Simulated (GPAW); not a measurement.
# Magnetic state of Fe2 W8 Fe2 001 from several starts

A self-consistent run ends on one state, which hangs on the start. Several orders of Fe2 W8 Fe2 001 are started in GPAW and their energies compared.

Program: GPAW 26.7.0. Level of theory: PBE; plane waves with GPAW's PAW setups, scalar-relativistic. Results are calculated unless marked as measured.

## 1. Set-up

The cell holds 12 atoms: 4 Fe and 8 W. Its edges and angles: a = 3.165 Å, b = 3.165 Å, c = 28.192 Å, α = 90.0°, β = 90.0°, γ = 90.0°. ideal sites on the substrate's mesh, layer spacings from atomic volumes, unrelaxed, 12 A of vacuum. Vacuum lies along c.

## 2. Run 1 (ferro ++++)

The parallel start comes first: it fits the smallest cell, keeps the most symmetry and shows whether parallel moments form.

order1.py

```python
import json
import numpy as np
from ase import Atoms
from ase.parallel import paropen, parprint
from gpaw import GPAW

atoms = Atoms(['Fe', 'Fe', 'W', 'W', 'W', 'W', 'W', 'W', 'W', 'W', 'Fe', 'Fe'],
    cell=[[3.165, 0.0, 0.0],
         [0.0, 3.165, 0.0],
         [0.0, 0.0, 28.192109]],
    scaled_positions=[[0.0, 0.0, 0.212826],
         [0.5, 0.5, 0.254609],
         [0.0, 0.0, 0.303563],
         [0.5, 0.5, 0.359688],
         [0.0, 0.0, 0.415813],
         [0.5, 0.5, 0.471938],
         [0.0, 0.0, 0.528062],
         [0.5, 0.5, 0.584187],
         [0.0, 0.0, 0.640312],
         [0.5, 0.5, 0.696437],
         [0.0, 0.0, 0.745391],
         [0.5, 0.5, 0.787174]],
    pbc=True,
    magmoms=[2.6, 2.6, 0.0, 0.0, 0.0, 0.0, 0.0, 0.0, 0.0, 0.0, 2.6, 2.6])
atoms.calc = GPAW(mode={'name': 'pw', 'ecut': 450},
    xc='PBE',
    kpts={'size': (20, 20, 1), 'gamma': True},
    occupations={'name': 'fermi-dirac', 'width': 0.05},
    convergence={'density': 1e-05, 'energy': 1e-05},
    maxiter=200,
    mixer={'name': 'pulay', 'beta': 0.03, 'nmaxold': 8, 'weight': 100},
    symmetry={'tolerance': 1e-4},
    txt='order1.txt')
e = atoms.get_potential_energy(force_consistent=True)
res = {'free_energy': e, 'energy_sigma0': atoms.get_potential_energy(), 'fermi_energy': atoms.calc.get_fermi_level()}
res['moments'] = atoms.get_magnetic_moments().tolist()
res['total'] = atoms.get_magnetic_moment()
parprint('site moments (muB):', np.round(res['moments'], 3))
parprint(f"total moment: {res['total']:.3f} muB")
parprint(f'free energy: {e:.6f} eV')
atoms.calc.write('order1.gpw')
with paropen('results.json', 'w') as f:
    json.dump(res, f)
```

Launch:

```sh
$ OMP_NUM_THREADS=1 mpirun -n 8 gpaw python order1.py > order1.log
```

Numbers of over 12 decimals in the logs are rounded to 6 here.

The log of the run:

```text
site moments (muB): [ 2.773  1.835 -0.216 -0.019 -0.028 -0.01  -0.01  -0.028 -0.019 -0.216
  1.835  2.773]
total moment: 8.700 muB
free energy: -124.768437 eV

--- order1.txt ---
Input parameters:
  mode=PW(ecut=450),
  convergence={'density': 1e-05, 'energy': 1e-05},
  kpts=MonkhorstPack(size=(20, 20, 1), gamma=True),
  maxiter=200,
  mixer=Pulay(name='pulay', nmaxold=8, beta=0.03, weight=100, sigma=0.015, g_ss=None),
  occupations=Occupations(name='fermi-dirac', width=0.05),
  symmetry=Symmetry(tolerance=0.0001),
  xc=XC(name='PBE')

Diagonalizing LCAO Hamiltonian
Converting LCAO to pw mode
   .-------.
  /|       |
 * |       |
 | |       |
 | |       |
 | |       |
 | |       |
 | |       |
 | |  Fe   |
 | |       |
 | |       |
 Fe|       |
 | |  W    |
 | |       |
 | |       |
 W |       |
 | |  W    |
 | |       |
 | |       |
 W |  W    |
 | |       |
 | |       |
 W |       |
 | |  W    |
 | |       |
 | |       |
 W |       |
 | |  Fe   |
 | |       |
 | |       |
 Fe|       |
 | |       |
 | |       |
 | |       |
 | |       |
 | .-------.
 |/       /
 *-------*

Atoms  # Å, Bohr magnetons
|    | symbol |        x |        y |         z |    initial magnetic moments |
|----|--------|----------|----------|-----------|-----------------------------|
|  0 |     Fe | 0.000000 | 0.000000 |  6.000014 | ( 0.0000,  0.0000,  2.6000) |
|  1 |     Fe | 1.582500 | 1.582500 |  7.177965 | ( 0.0000,  0.0000,  2.6000) |
|  2 |      W | 0.000000 | 0.000000 |  8.558081 | ( 0.0000,  0.0000,  0.0000) |
|  3 |      W | 1.582500 | 1.582500 | 10.140363 | ( 0.0000,  0.0000,  0.0000) |
|  4 |      W | 0.000000 | 0.000000 | 11.722645 | ( 0.0000,  0.0000,  0.0000) |
|  5 |      W | 1.582500 | 1.582500 | 13.304928 | ( 0.0000,  0.0000,  0.0000) |
|  6 |      W | 0.000000 | 0.000000 | 14.887181 | ( 0.0000,  0.0000,  0.0000) |
|  7 |      W | 1.582500 | 1.582500 | 16.469464 | ( 0.0000,  0.0000,  0.0000) |
|  8 |      W | 0.000000 | 0.000000 | 18.051746 | ( 0.0000,  0.0000,  0.0000) |
|  9 |      W | 1.582500 | 1.582500 | 19.634028 | ( 0.0000,  0.0000,  0.0000) |
| 10 |     Fe | 0.000000 | 0.000000 | 21.014144 | ( 0.0000,  0.0000,  2.6000) |
| 11 |     Fe | 1.582500 | 1.582500 | 22.192095 | ( 0.0000,  0.0000,  2.6000) |

Unit cell  # Å
| periodic |        x |        y |         z |   lengths |    angles |
|----------|----------|----------|-----------|-----------|-----------|
|      yes | 3.165000 | 0.000000 |  0.000000 |  3.165000 | 90.000000 |
|      yes | 0.000000 | 3.165000 |  0.000000 |  3.165000 | 90.000000 |
|      yes | 0.000000 | 0.000000 | 28.192109 | 28.192109 | 90.000000 |

Number of symmetries: 8

BZ-sampling:
  Number of BZ points: 400
  Number of IBZ points: 66

  Monkhorst-Pack size: [20, 20, 1]
  Monkhorst-Pack shift: [0.025, 0.025, 0.0]

K-points  # in reciprocal-cell coordinates
|     |                                coordinates |     weight |
|-----|--------------------------------------------|------------|
|   0 | ( -0.00000000,  -0.00000000,   0.00000000) | 0.00250000 |
|   1 | (  0.05000000,  -0.00000000,   0.00000000) | 0.01000000 |
|   2 | (  0.05000000,   0.05000000,   0.00000000) | 0.01000000 |
|   3 | (  0.10000000,  -0.00000000,   0.00000000) | 0.01000000 |
|   4 | (  0.10000000,   0.05000000,   0.00000000) | 0.02000000 |
|   5 | (  0.10000000,   0.10000000,   0.00000000) | 0.01000000 |
|   6 | (  0.15000000,  -0.00000000,   0.00000000) | 0.01000000 |
|   7 | (  0.15000000,   0.05000000,   0.00000000) | 0.02000000 |
|   8 | (  0.15000000,   0.10000000,   0.00000000) | 0.02000000 |
|   9 | (  0.15000000,   0.15000000,   0.00000000) | 0.01000000 |
| ... |                                            |            |
|  65 | (  0.50000000,   0.50000000,   0.00000000) | 0.00250000 |

Plane wave coefficients: 6187
Cutoff: 450.000000 eV

Spin-components: 2 (collinear spins)
Bands:           97
Projectors:      72
Spin-degeneracy: 1
Datatype:        complex128

Parallelization:
  kpt:    8
  domain: 1
  band:   1

Density:
  Valence electrons: 144.0
  Components: 2
  Grid points: [ 16  16 140]
  Charge: 0.0  # |e|

Potential:
  Grid points: [ 16  16 140]

species:
  Fe:
    name:    Iron
    Z:       26.0
    valence: 8
    core:    18
    charge:  0.0  # [|e|]
    compensation charges:
      type: gauss
      rc: 0.33  # [Å]
      lmax: 2
    cutoffs:
      filter: 2.06  # [Å]
      core: 2.67  # [Å]
    projectors
    | kind |    occ | energy [eV] | rcut [Å] |
    |------|--------|-------------|----------|
    |   4s |  2.000 |      -5.291 |    1.164 |
    |   4p |  0.000 |      -1.326 |    1.058 |
    |   3d |  6.000 |      -7.505 |    1.058 |
    |    s |        |      21.920 |    1.164 |
    |    p |        |      25.885 |    1.058 |
    |    d |        |      19.706 |    1.058 |

    Using partial waves for Fe as LCAO basis

  W:
    name:    Tungsten
    Z:       74.0
    valence: 14
    core:    60
    charge:  0.0  # [|e|]
    compensation charges:
      type: gauss
      rc: 0.40  # [Å]
      lmax: 2
    cutoffs:
      filter: 2.36  # [Å]
      core: 3.02  # [Å]
    projectors
    | kind |    occ | energy [eV] | rcut [Å] |
    |------|--------|-------------|----------|
    |   5s |  2.000 |     -78.830 |    1.344 |
    |   6s |  2.000 |      -5.697 |    1.344 |
    |   5p |  6.000 |     -43.233 |    1.355 |
    |   6p |  0.000 |      -1.367 |    1.355 |
    |   5d |  4.000 |      -4.494 |    1.228 |
    |    d |        |      22.717 |    1.228 |

    Using partial waves for W as LCAO basis

Reference energy: -3648651.191640  # eV

eigensolver:
  PPCG
  Converge bands: occupied
  niter=2

density mixing:
  Pulay-Mixer
  Linear mixing parameters: 0.03
  Old densities: 8
  Fourier metric: weight=100, sigma=0.015

occupation numbers:
  Fermi-Dirac:
    width: 0.0500  # eV

poisson solver:
  ecut: 3600.000000  # eV

xc functional:
  name: PBE with 2 nearest neighbor stencil

convergence criteria:
- Maximum integral of absolute [dens]ity change: 1e-05 electrons / valence electron
- Maximum [total energy] change in last 3 cyles: 1e-05 eV / valence electron
- Maximum integral of absolute [eigenst]ate change: 4e-08 eV^2 / valence electron
maximum number of iterations: 200

SCF iterations
|iter     |      energy | eigst |  dens |  magmom |
|---------|-------------|-------|-------|---------|
|iter:   1|       0s | -129.367768 | +0.18 |       | +10.4139|
|iter:   2|      15s | -130.141373 | -1.04 | -0.98 | +10.3278|
|iter:   3|      30s | -127.201182 | -1.65 | -1.03 | +10.3363|
|iter:   4|      46s | -126.525921 | -2.33 | -1.10 | +10.2713|
|iter:   5|      61s | -124.730867 | -0.90 | -1.14 |  +9.8580|
|iter:   6|      77s | -124.680621 | -2.34 | -1.35 |  +9.8468|
|iter:   7|      92s | -124.662778 | -3.20 | -1.36 |  +9.8386|
|iter:   8|     107s | -124.598328 | -1.91 | -1.37 |  +9.5957|
|iter:   9|     123s | -124.551124 | -3.09 | -1.51 |  +9.5983|
|iter:  10|     138s | -124.533602 | -2.12 | -1.54 |  +9.4645|
[... 38 iterations left out ...]
|iter:  49|     707s | -124.728922c| -7.59c| -4.31 |  +8.7033|
|iter:  50|     714s | -124.728927c| -7.55c| -4.32 |  +8.7022|
|iter:  51|     721s | -124.728930c| -7.69c| -4.38 |  +8.7015|
|iter:  52|     737s | -124.728936c| -7.69c| -4.40 |  +8.7004|
|iter:  53|     744s | -124.728938c| -7.95c| -4.60 |  +8.7002|
|iter:  54|     751s | -124.728942c| -7.98c| -4.75 |  +8.6996|
|iter:  55|     758s | -124.728942c| -8.27c| -4.81 |  +8.6995|
|iter:  56|     766s | -124.728942c| -8.76c| -4.91 |  +8.6996|
|iter:  57|     773s | -124.728942c| -8.68c| -4.97 |  +8.6996|
|iter:  58|     780s | -124.728942c| -8.91c| -5.08c|  +8.6997|

Converged in 58 steps
Energy contributions relative to reference atoms: (reference = -3648651.191640)

Energy contributions:
  Kinetic:          79.144356
  Coulomb:         -88.883323
  Zero:              0.459712
  External:          0.000000
  Xc:             -115.410192
  Entropy:          -0.078991
  Spinorbit:         0.000000
  ----------------------------
  Free energy:    -124.768437
  Extrapolated:   -124.728942

dipole moment: (-62.682810, -62.682810, -0.000334)  # |e|*Ang

Total magnetic moment: (0.000000, 0.000000, 8.699683)

Local magnetic moments
|        x |        y |         z |
|----------|----------|-----------|
| 0.000000 | 0.000000 |  2.773473 |  # Fe   0
| 0.000000 | 0.000000 |  1.835157 |  # Fe   1
| 0.000000 | 0.000000 | -0.215873 |  # W    2
| 0.000000 | 0.000000 | -0.018725 |  # W    3
| 0.000000 | 0.000000 | -0.028297 |  # W    4
| 0.000000 | 0.000000 | -0.009928 |  # W    5
| 0.000000 | 0.000000 | -0.009928 |  # W    6
| 0.000000 | 0.000000 | -0.028297 |  # W    7
| 0.000000 | 0.000000 | -0.018725 |  # W    8
| 0.000000 | 0.000000 | -0.215873 |  # W    9
| 0.000000 | 0.000000 |  1.835156 |  # Fe  10
| 0.000000 | 0.000000 |  2.773473 |  # Fe  11

Fermi level: 6.817
Eigenvalues  # (at kpt = [-0.000, -0.000, 0.000])
| band index |      eig [eV] | occ [0-1] |      eig [eV] | occ [0-1] |
|------------|---------------|-----------|---------------|-----------|
|          0 |       -67.112 |     1.000 |       -67.145 |     1.000 |
|        ... |               |           |               |           |
|         66 |         5.641 |     1.000 |         6.408 |     1.000 |
|         67 |         5.671 |     1.000 |         6.451 |     0.999 |
|         68 |         5.671 |     1.000 |         6.718 |     0.879 |
|         69 |         5.696 |     1.000 |         6.718 |     0.879 |
|         70 |         5.763 |     1.000 |         6.867 |     0.269 |
|         71 |         5.904 |     1.000 |         6.869 |     0.264 |
|         72 |         5.904 |     1.000 |         7.047 |     0.010 |
|         73 |         5.925 |     1.000 |         7.223 |     0.000 |
|         74 |         6.373 |     1.000 |         7.223 |     0.000 |
|         75 |         6.373 |     1.000 |         7.324 |     0.000 |
|         76 |         6.413 |     1.000 |         7.649 |     0.000 |
|         77 |         6.711 |     0.894 |         7.781 |     0.000 |
|         78 |         7.135 |     0.002 |         7.781 |     0.000 |
|         79 |         7.147 |     0.001 |         8.001 |     0.000 |
|         80 |         7.147 |     0.001 |         8.041 |     0.000 |
|         81 |         7.491 |     0.000 |         8.432 |     0.000 |
|        ... |               |           |               |           |
|         96 |        10.434 |     0.000 |        10.459 |     0.000 |

No gap
No difference between direct/indirect transitions
```

Wall time 13 min (8 MPI ranks of Arm Neoverse V2, shared host); peak memory 3.4 GiB; 1.8 h of CPU time.

Spin moment in the augmentation sphere by atom:

| atom | spin moment in the augmentation sphere (μB) |
| --- | --- |
| Fe1 | 2.77 |
| Fe2 | 1.84 |
| W3 | -0.22 |
| W4 | -0.02 |
| W5 | -0.03 |
| W6 | -0.01 |
| W7 | -0.01 |
| W8 | -0.03 |
| W9 | -0.02 |
| W10 | -0.22 |
| Fe11 | 1.84 |
| Fe12 | 2.77 |

Read from the output:

```
magnetization : 8.700 μB
final state   : ferromagnetic
```

After 58 cycles the largest moment stands at 2.77 μB.

(Continued in part 2 of 2.)

[Logs and program files are shortened in this print: banners, set-up blocks, solver, clock and traceback lines can be left out without a mark of their own.]

[Logs are printed without paths, hosts, clocks, repeated set-up lines and the standing remarks that a program may print on its own settings, such as how far it seeks lower states.]

[Hosts, paths, dates, database ids (printed as entryN), source tags and the programs' standing remarks are cut or masked in the printed files.]

[Where a cell is said to come from a database of computed structures, the database is the Materials Project.]
